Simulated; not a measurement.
# Simulated STM of In2SSe, 2 layers, AA'

What would an STM show on In2SSe, 2 layers, AA' at several biases?

Main program and level: unnamed code; plane-wave DFT, LDA, built-in PAW, in the first sound run; inputs show where later runs differ.

## 1. Set-up

The cell holds 8 atoms: 2 Se, 4 In and 2 S. Cell: a = 4.017 Å, b = 4.017 Å, c = 57.361 Å, α = 90.0°, β = 90.0°, γ = 120.0°. Vacuum lies along c.

## 2. Relaxing the slab

The starting cell is a guess, so the in-plane lattice and the atoms are relaxed first, with the slab cut off from its images along the normal.

File input.yaml:

```yaml
crystal:
  lattice:
    - [4.017, 0.0, 0.0]
    - [-2.0085, 3.478824047, 0.0]
    - [0.0, 0.0, 57.3609676839]
  atoms:
    - { symbol: Se, position: [0.3333333333, 0.6666666667, 0.3852794137] }
    - { symbol: In, position: [0.0, 0.0, 0.4076305546] }
    - { symbol: In, position: [0.0, 0.0, 0.4571415743] }
    - { symbol: S, position: [0.3333333333, 0.6666666667, 0.4734139771] }
    - { symbol: Se, position: [0.0, 0.0, 0.5265860229] }
    - { symbol: In, position: [0.3333333333, 0.6666666667, 0.5489371638] }
    - { symbol: In, position: [0.3333333333, 0.6666666667, 0.5984481835] }
    - { symbol: S, position: [0.0, 0.0, 0.6147205863] }
  periodic: [true, true, false]
kpoints:
  mp_grid: { grid: [8, 8, 1] }
hamiltonian:
  xc: lda
scf:
  occupations: { method: fermi_dirac, width: 0.05 }
  convergence: { dr2_threshold: 1.0e-09 }
relax:
  f_tol: 0.015
  max_steps: 90
  cell: {}
output:
  write_potential: true
  write_density: true
  volumetric_format: npy
```

Started as:

```console
$ dft run input.yaml --threads 2 --pin off --max-ram 3072MiB --backend cpu --events-out ev --progress --plain --runs-dir out
```

Numbers of over 12 decimals in the logs are rounded to 6 here.

Log:

```text
Warning: relax.cell: scf.convergence.dr2_threshold = 1e-9 eV is looser than the 1.49133972258e-10 eV advised for a relaxation that steers and ends on the stress (1e-10 eV for each atom of the cell: 8, times the square of relax.cell.stress_2d_tol = 0.05 N/m over 23.2 Å (the atoms' height at the walk's start and 5 Å past either face), 2.159e-2 GPa, over a crystal's default 0.05). What an SCF threshold leaves in a stress goes as its square root, and in the free energy as the threshold itself, and one threshold admits the most on a small cell: [figures from the program's tests cut] Set scf.convergence.dr2_threshold to 1.49133972258e-10 eV or tighter. [rest of the remark cut]
Engine: dft, aarch64-unknown-linux-gnu
Pseudopotentials: kind: paw
Pseudopotential: Se, paw, valence charge 16, recommended cutoff 420 eV (normal), Se.paw
Pseudopotential: In, paw, valence charge 13, recommended cutoff 420 eV (normal), In.paw
Pseudopotential: S, paw, valence charge 6, recommended cutoff 420 eV (normal), S.paw
Functional definition: SPW92
  exchange = slater_x
  correlation = pw_c
Crystal: 8 atoms, lattice volume = 801.587 Å³
Basis set: ecut = 420 eV, 15743 PW (Γ)
Bands: 58, of which v1, the nominal top of the filled ones, is band 48 counted from 1 (47 counted from 0)
Symmetry: 6 space group operations
Space group: P3m1 (ITA 156), of the structure as read, at distance tolerance 9.3e-5 Å
k-points: 10 of 64 (time reversal used)
Non-local potential: Se, projectors of the file, l = 0: 2, l = 1: 2, l = 2: 3, l = 3: 1
Non-local potential: In, projectors of the file, l = 0: 2, l = 1: 2, l = 2: 2, l = 3: 2
Non-local potential: S, projectors of the file, l = 0: 2, l = 1: 2, l = 2: 2
PAW form: soft (Blöchl's): semilocal exchange-correlation on the pseudo side does not see the compensation charge
PAW frozen core: Se, regenerated for the run's functional, and the local potential with it (the file was generated under x = pbe(κ = 0.804, μ = 0.219515), c = pbe(β = 0.066725))
PAW frozen core: In, regenerated for the run's functional, and the local potential with it (the file was generated under x = pbe(κ = 0.804, μ = 0.219515), c = pbe(β = 0.066725))
PAW frozen core: S, regenerated for the run's functional, and the local potential with it (the file was generated under x = pbe(κ = 0.804, μ = 0.219515), c = pbe(β = 0.066725))
PAW one-centre angular grid: Se, 590 points (default); XC on 64 Gauss nodes
PAW one-centre angular grid: In, 590 points (default); XC on 64 Gauss nodes
PAW one-centre angular grid: S, 110 points (default); XC on 64 Gauss nodes
Initial density: superposition of atomic densities (neutral atoms: chi_scale 0, normalization atom), corrected by the library's trained network
Initial wavefunctions: pseudopotential atomic-orbital guess
Functional: x = slater, c = lda
SCF iter   1: F=—  HF=-34337.820908 eV  |F-HF|=—  |Δ(HF+E_count)|=         —  Δρ=4.08e-3  dr2=2.55e-1  ethr=1.77e-3  ⟨swp⟩=14.2  Hψ=3245  notcnv=0  defer=5
preconditioner: auto → Resta (q_TF=auto, 1.915 Å⁻¹)  ε∞=1.7  [insulator: Δε(μ)=0.567 eV  Ē_g=13.434 eV  σ=0.050 eV  W_gap=0.99  n_scr=100 (ndim 8)  ℏωp=11.4 eV  f_vac=0.709  D(μ)=0.01/eV (n_scr^D=0)  ε∞_Penn≈1.7  vacuum switching on, ρ_ref=1.3e-2 e/Å³]
SCF iter   2: F=—  HF=-34337.826430 eV  |F-HF|=—  |Δ(HF+E_count)|=   5.52e-3  Δρ=2.46e-3  dr2=5.94e-1  ethr=2.66e-4  ⟨swp⟩=5.7  Hψ=1362  notcnv=0  defer=37
SCF iter   3: F=—  HF=-34337.783273 eV  |F-HF|=—  |Δ(HF+E_count)|=   4.32e-2  Δρ=1.56e-3  dr2=1.31e-1  ethr=2.66e-4  ⟨swp⟩=4.5  Hψ=1038  notcnv=0  defer=44
SCF iter   4: F=—  HF=-34337.772655 eV  |F-HF|=—  |Δ(HF+E_count)|=   1.06e-2  Δρ=8.13e-4  dr2=1.06e-2  ethr=1.37e-4  ⟨swp⟩=2.5  Hψ=709  notcnv=0  defer=44
SCF iter   5: F=—  HF=-34337.771739 eV  |F-HF|=—  |Δ(HF+E_count)|=   9.16e-4  Δρ=3.95e-4  dr2=6.24e-3  ethr=1.11e-5  ⟨swp⟩=2.5  Hψ=993  notcnv=0  defer=45
SCF iter   6: F=—  HF=-34337.771241 eV  |F-HF|=—  |Δ(HF+E_count)|=   4.98e-4  Δρ=2.10e-4  dr2=2.55e-4  ethr=6.50e-6  ⟨swp⟩=2.0  Hψ=603  notcnv=0  defer=45
SCF iter   7: F=—  HF=-34337.771281 eV  |F-HF|=—  |Δ(HF+E_count)|=   4.06e-5  Δρ=7.23e-5  dr2=1.36e-4  ethr=2.66e-7  ⟨swp⟩=3.0  Hψ=992  notcnv=0  defer=45
SCF iter   8: F=—  HF=-34337.771259 eV  |F-HF|=—  |Δ(HF+E_count)|=   2.23e-5  Δρ=2.89e-5  dr2=1.69e-5  ethr=1.42e-7  ⟨swp⟩=2.9  Hψ=771  notcnv=0  defer=45
SCF iter   9: F=—  HF=-34337.771253 eV  |F-HF|=—  |Δ(HF+E_count)|=   5.67e-6  Δρ=7.80e-6  dr2=9.55e-7  ethr=1.77e-8  ⟨swp⟩=2.8  Hψ=1004  notcnv=0  defer=45
SCF iter  10: F=—  HF=-34337.771420 eV  |F-HF|=—  |Δ(HF+E_count)|=   1.67e-4  Δρ=3.39e-6  dr2=1.14e-7  ethr=9.95e-10  ⟨swp⟩=2.8  Hψ=1020  notcnv=0  defer=45
SCF iter  11: F=—  HF=-34337.771420 eV  |F-HF|=—  |Δ(HF+E_count)|=   1.90e-8  Δρ=1.19e-6  dr2=2.06e-8  ethr=1.18e-10  ⟨swp⟩=2.9  Hψ=1055  notcnv=0  defer=45
SCF iter  12: F=—  HF=-34337.771420 eV  |F-HF|=—  |Δ(HF+E_count)|=  9.53e-10  Δρ=3.06e-7  dr2=2.90e-9  ethr=2.15e-11  ⟨swp⟩=2.9  Hψ=990  notcnv=0  defer=45
SCF iter  13: F=—  HF=-34337.771420 eV  |F-HF|=—  |Δ(HF+E_count)|=  1.46e-10  Δρ=2.02e-7  dr2=4.25e-9  ethr=1.04e-12  ⟨swp⟩=10.8  Hψ=4045  notcnv=0
SCF iter  14: F=-34337.771420 eV  HF=-34337.771420 eV  |F-HF|=9.90e-10  |Δ(HF+E_count)|=  3.13e-10  Δρ=8.09e-8  dr2=5.12e-10  ethr=1.04e-12  ⟨swp⟩=7.4  Hψ=3358  notcnv=0
SCF 1 converged in 14 iterations: F = -34337.771420 eV  dr2 = 5.12e-10
  greatest PAW one-centre occupation: 1.000 electrons in one spin orbital (limit 2), on the Se atom at site 4 (counted from 0), in its partial waves of l = 2
relax step   1: F+E_penalty+E_count = -34337.77142014 eV  Δ(F+E_penalty+E_count) = +0.000e0 eV  max|allowed force component| = 9.990e-1 eV/Å  Δτ_max = 0.0000 Å  P = -3.064 N/m  Ω = 801.587 Å³  fix = [c, alpha, beta]  reactions: c -0.000 N/m  (14 SCF iters, accepted)
Crystal: 8 atoms, lattice volume = 770.564 Å³
Basis set: ecut = 420 eV, 15239 PW (Γ)
Initial density: handed on by an earlier stage of this run
Initial wavefunctions: those handed on with the density
iter 1 solved again at ethr=3.10e-4 eV; its pass at ethr=3.10e-3 eV (dr2=2.98e-1 eV) is discarded
SCF iter   1: F=—  HF=-34337.902439 eV  |F-HF|=—  |Δ(HF+E_count)|=         —  Δρ=3.61e-3  dr2=2.96e-1  ethr=3.10e-4  ⟨swp⟩=3.5  Hψ=3646  notcnv=0
preconditioner: auto → Resta (q_TF=auto, 1.928 Å⁻¹)  ε∞=1.7  [insulator: Δε(μ)=1.086 eV  Ē_g=13.616 eV  σ=0.050 eV  W_gap=1.00  n_scr=100 (ndim 8)  ℏωp=11.7 eV  f_vac=0.711  D(μ)=0.00/eV (n_scr^D=0)  ε∞_Penn≈1.7  vacuum switching on, ρ_ref=1.3e-2 e/Å³]
[...]
SCF iter  12: F=—  HF=-34338.018167 eV  |F-HF|=—  |Δ(HF+E_count)|=  4.95e-10  Δρ=4.15e-7  dr2=6.42e-9  ethr=1.44e-11  ⟨swp⟩=2.8  Hψ=846  notcnv=0  defer=33
SCF iter  13: F=—  HF=-34338.018167 eV  |F-HF|=—  |Δ(HF+E_count)|=  4.44e-10  Δρ=3.01e-7  dr2=8.30e-9  ethr=6.69e-12  ⟨swp⟩=2.8  Hψ=775  notcnv=0  defer=33
SCF iter  14: F=—  HF=-34338.018167 eV  |F-HF|=—  |Δ(HF+E_count)|=  4.44e-10  Δρ=1.77e-7  dr2=2.69e-9  ethr=6.69e-12  ⟨swp⟩=1.3  Hψ=594  notcnv=0  defer=33
SCF iter  15: F=-34338.018167 eV  HF=-34338.018167 eV  |F-HF|=5.75e-10  |Δ(HF+E_count)|=  2.47e-10  Δρ=4.73e-8  dr2=1.47e-10  ethr=1.04e-12  ⟨swp⟩=9.9  Hψ=3655  notcnv=0
SCF 3 converged in 15 iterations: F = -34338.018167 eV  dr2 = 1.47e-10
relax step   3: F+E_penalty+E_count = -34338.01816679 eV  Δ(F+E_penalty+E_count) = -1.631e-1 eV  max|allowed force component| = 2.212e-1 eV/Å  Δτ_max = 0.1933 Å  P = -0.872 N/m  Ω = 754.692 Å³  energy of the carried Pulay correction = +2.121e-3 eV  fix = [c, alpha, beta]  reactions: c -0.000 N/m  (15 SCF iters, accepted)
[...]
relax step   4: F+E_penalty+E_count = -34338.03582073 eV  Δ(F+E_penalty+E_count) = -1.765e-2 eV  max|allowed force component| = 4.677e-2 eV/Å  Δτ_max = 0.0666 Å  P = -0.148 N/m  Ω = 752.182 Å³  energy of the carried Pulay correction = +2.239e-3 eV  fix = [c, alpha, beta]  reactions: c -0.000 N/m  (13 SCF iters, accepted)
[...]
relax step   5: F+E_penalty+E_count = -34338.03778049 eV  Δ(F+E_penalty+E_count) = -1.960e-3 eV  max|allowed force component| = 5.191e-3 eV/Å  Δτ_max = 0.0347 Å  P = -0.011 N/m  Ω = 750.372 Å³  energy of the carried Pulay correction = +2.323e-3 eV  fix = [c, alpha, beta]  reactions: c -0.000 N/m  (11 SCF iters, accepted)
[...]
relax step   6: F+E_penalty+E_count = -34338.03798988 eV  Δ(F+E_penalty+E_count) = -2.094e-4 eV  max|allowed force component| = 6.419e-3 eV/Å  Δτ_max = 0.0160 Å  P = -0.012 N/m  Ω = 749.941 Å³  energy of the carried Pulay correction = +2.344e-3 eV  fix = [c, alpha, beta]  reactions: c -0.000 N/m  (10 SCF iters, accepted)
Initial wavefunctions: pseudopotential atomic-orbital guess (no wavefunctions were taken with the density)
iter 1 solved again at ethr=1.94e-7 eV; its pass at ethr=3.10e-3 eV (dr2=1.86e-4 eV) is discarded
SCF iter   1: F=—  HF=-34338.035639 eV  |F-HF|=—  |Δ(HF+E_count)|=         —  Δρ=3.80e-5  dr2=1.73e-6  ethr=1.94e-7  ⟨swp⟩=6.5  Hψ=6043  notcnv=0
SCF iter   2: F=—  HF=-34338.035797 eV  |F-HF|=—  |Δ(HF+E_count)|=   1.58e-4  Δρ=1.84e-5  dr2=4.71e-7  ethr=1.81e-9  ⟨swp⟩=3.2  Hψ=1342  notcnv=0
SCF iter   3: F=—  HF=-34338.035797 eV  |F-HF|=—  |Δ(HF+E_count)|=   1.89e-7  Δρ=5.41e-6  dr2=9.37e-7  ethr=4.91e-10  ⟨swp⟩=3.0  Hψ=976  notcnv=0
SCF iter   4: F=—  HF=-34338.035797 eV  |F-HF|=—  |Δ(HF+E_count)|=   3.75e-8  Δρ=3.28e-6  dr2=5.09e-7  ethr=4.91e-10  ⟨swp⟩=2.2  Hψ=690  notcnv=0
SCF iter   5: F=—  HF=-34338.035797 eV  |F-HF|=—  |Δ(HF+E_count)|=   3.54e-8  Δρ=1.44e-6  dr2=9.03e-8  ethr=4.91e-10  ⟨swp⟩=1.5  Hψ=617  notcnv=0
SCF iter   6: F=—  HF=-34338.035797 eV  |F-HF|=—  |Δ(HF+E_count)|=   7.44e-9  Δρ=3.77e-7  dr2=5.59e-9  ethr=9.41e-11  ⟨swp⟩=2.0  Hψ=771  notcnv=0
SCF iter   7: F=-34338.035797 eV  HF=-34338.035797 eV  |F-HF|=1.54e-9  |Δ(HF+E_count)|=  2.47e-10  Δρ=1.28e-7  dr2=9.41e-11  ethr=1.04e-12  ⟨swp⟩=13.0  Hψ=4915  notcnv=0
SCF 7 converged in 7 iterations: F = -34338.035797 eV  dr2 = 9.41e-11
relax step   7: F+E_penalty+E_count = -34338.03579724 eV  Δ(F+E_penalty+E_count) = +2.193e-3 eV  max|allowed force component| = 6.013e-3 eV/Å  Δτ_max = 0.0000 Å  P = -0.016 N/m  Ω = 749.941 Å³  fix = [c, alpha, beta]  reactions: c -0.000 N/m  stress off target by 1.57e-2 N/m on what of the cell is left free  SCF on the basis re-selected at this cell (its energy is not comparable with the rows above)  (7 SCF iters)
basis re-selected at this cell: Δ(F+E_penalty+E_count) = +2.193e-3 eV, ΔP = -0.004 N/m vs the last step (what re-selecting the basis moved, of the pressure what is left beyond the Pulay correction that the steps carried, after the strain that the cell walked since its last selection, with what the two solves' SCF thresholds leave and, on support functions, any second-order correction that the steps lacked; it is no m [...]
WARN: The output density's exchange-correlation potential varies sharply where the density is thin. Do not read a vacuum level from v_tot or v_xc, or from such a field of the output density. On a cell that repeats whose density bears no net charge and no dipole along the vacuum's axis use v_es (v_loc + v_h of the components); under efield.dipole_correction with no amplitude use v_es + v_field, which holds any externa [...]
SCF converged after 7 iterations
Free energy (F): -34338.035797 eV
Harris-Foulkes:  -34338.035797 eV  (|F-HF|=1.54e-9)
Internal energy: -34338.035796 eV  (E = F + TS)
E sigma→0 (E₀):  -34338.035797 eV
Entropy (-TS):   -0.000001 eV (-0.000 meV/atom)
Fermi energy:    -5.378763 eV
--- Per-component energies (eV) ---
  E_band       = -2257.231518
  E_kinetic    = 1428.947011
  E_local      = -592974.397084  (includes V_loc(G=0)·N_el)
  E_nonlocal   = 362.423083
  E_hartree    = 295250.818719
  E_xc         = -1252.980138
  E_vxc        = -775.835137  (∫ρ·V_xc dr)
  E_paw        = -20854.972981  (= ΣΔE_a)
  E_vpaw       = -800.004610  (= ΣTr[D̂ρ^β])
  E_aug_tail   = -0.001105  (compensation charges beyond the density's cutoff)
  E_ewald      = 283696.247434
  E_core_change = 5.879265  (= ΣΔE_core)
  E_smearing   = -0.000001  (= −TS)
  E_closure    = 0.000000  (closes the sum)
  Σ components = -34338.035797   (vs F -34338.035797, Δ=0.00e0)
--- Forces (eV/Å), atoms counted from 1 ---
  atom   1  Se     0.00000000     0.00000000     0.00564255
  atom   2  In    -0.00000000    -0.00000000    -0.00396888
  atom   3  In    -0.00000000    -0.00000000    -0.00522641
  atom   4  S      0.00000000     0.00000000     0.00041550
  atom   5  Se    -0.00000000    -0.00000000     0.00112537
  atom   6  In     0.00000000     0.00000000     0.00296871
  atom   7  In     0.00000000     0.00000000    -0.00364670
  atom   8  S     -0.00000000    -0.00000000    -0.00027448
  max |Σ_I F_I| component: 2.96e-3 eV/Å
--- 2D stress c σ (N/m, compression-positive) ---
       -0.015716      -0.000000      -0.000000
       -0.000000      -0.015716       0.000000
       -0.000000       0.000000      -0.000000
  P = ½ c Tr σ = -0.0157 N/m
--- Band table (eV; the first three rows and the last of 10) ---
  k-point 0: bands = [... 44 lower, -6.5568, -6.4380, -6.4380, -6.0883, -4.8397, -4.1485, -3.3709, -3.1407, ... 6 higher]
  k-point 1: bands = [... 44 lower, -6.7586, -6.6327, -6.5762, -6.0134, -4.0952, -3.6755, -2.6894, -2.4811, ... 6 higher]
  k-point 2: bands = [... 44 lower, -7.1846, -7.0461, -6.5252, -6.2690, -3.5667, -3.4222, -3.3315, -3.0757, ... 6 higher]
  k-point 9: bands = [... 44 lower, -7.8921, -7.8127, -7.3606, -7.1603, -3.8803, -3.5913, -3.1230, -2.8753, ... 6 higher]
  the weakly bound empty levels are not read free of the cell's end (no_gap_told)
--- Relaxed structure (6 steps of the walk, 6 accepted, 1 SCFs on fresh bases) ---
  F+E_penalty+E_count = -34338.03579724 eV   max|allowed force component| = 6.013e-3 eV/Å   (the final SCF, on the basis selected at the relaxed cell)
  cell:  # Å, volume = 749.9414 Å³
    - [3.885439, 0.0, 0]
    - [-1.942720, 3.364889, 0]
    - [0, 0, 57.3609676839]
  atoms:
    - { symbol: Se, position: [0.333333, 0.666667, 0.384913] }
    - { symbol: In, position: [3.2838910951775023e-19, -2.775557561562892e-17, 0.407810] }
    - { symbol: In, position: [-2.7900579328434137e-18, -2.7755575615628914e-17, 0.455617] }
    - { symbol: S, position: [0.333333, 0.666667, 0.475440] }
    - { symbol: Se, position: [-9.561764371981557e-19, -2.775557561562891e-17, 0.526064] }
    - { symbol: In, position: [0.333333, 0.666667, 0.548976] }
    - { symbol: In, position: [0.333333, 0.666667, 0.596785] }
    - { symbol: S, position: [3.35425449806211e-18, -2.775557561562892e-17, 0.616553] }
```

It took 6.4 min on 2 threads of Arm Neoverse N1, shared host; peak memory 1 GiB.

Relaxation path:

```csv
step,energy less that of the first step (eV),largest force component (eV/Å),volume (Å³)
1,0.0000,0.9990,801.59
2,-0.0837,1.3078,770.56
3,-0.2467,0.2212,754.69
4,-0.2644,0.0468,752.18
5,-0.2664,0.0052,750.37
6,-0.2666,0.0064,749.94
7*,-0.2644,0.0060,749.94
```

Relaxation steps marked * repeat the geometry before them on a plane-wave basis chosen anew for their cell, so energy and pressure can jump there.

The run keeps the 6 symmetry operations that it works with, so distortions that break them were not tested.

```csv
cell as run,before,after,change
a (Å),4.017,3.885,-3.3 %
b (Å),4.017,3.885,-3.3 %
```

The atoms that moved most (Å, along periodic axes as changes of fractional coordinates times the final cell, across vacuum about the mean position):

```
atom     dx     dy      dz  length
  S4  0.000  0.000   0.116   0.116
  S8  0.000  0.000   0.105   0.105
 In7  0.000  0.000  -0.095   0.095
 In3  0.000  0.000  -0.087   0.087
 Se5  0.000  0.000  -0.030   0.030
 Se1  0.000  0.000  -0.021   0.021
 In2  0.000  0.000   0.010   0.010
```

The relaxed structure:

```cif
data_structure
_symmetry_space_group_name_H-M 'P 1'
_symmetry_Int_Tables_number 1
_cell_length_a 3.8854
_cell_length_b 3.8854
_cell_length_c 57.3610
_cell_angle_alpha 90.000
_cell_angle_beta 90.000
_cell_angle_gamma 120.000
_cell_volume 749.94
loop_
_atom_site_label
_atom_site_type_symbol
_atom_site_fract_x
_atom_site_fract_y
_atom_site_fract_z
_atom_site_occupancy
Se1 Se 0.33333 0.66667 0.38491 1
In2 In 0.00000 0.00000 0.40781 1
In3 In 0.00000 0.00000 0.45562 1
S4 S 0.33333 0.66667 0.47544 1
Se5 Se 0.00000 0.00000 0.52606 1
In6 In 0.33333 0.66667 0.54898 1
In7 In 0.33333 0.66667 0.59678 1
S8 S 0.00000 0.00000 0.61655 1
```

The lattice constant a goes from 4.017 to 3.885 Å.

[end of part 1 of 3]

[Logs are printed without paths, hosts, clocks, repeated set-up lines and the standing remarks that a program may print on its own settings, such as how far it seeks lower states.]

[Hosts, paths, dates, database ids (printed as entryN), source tags and the programs' standing remarks are cut or masked in the printed files.]
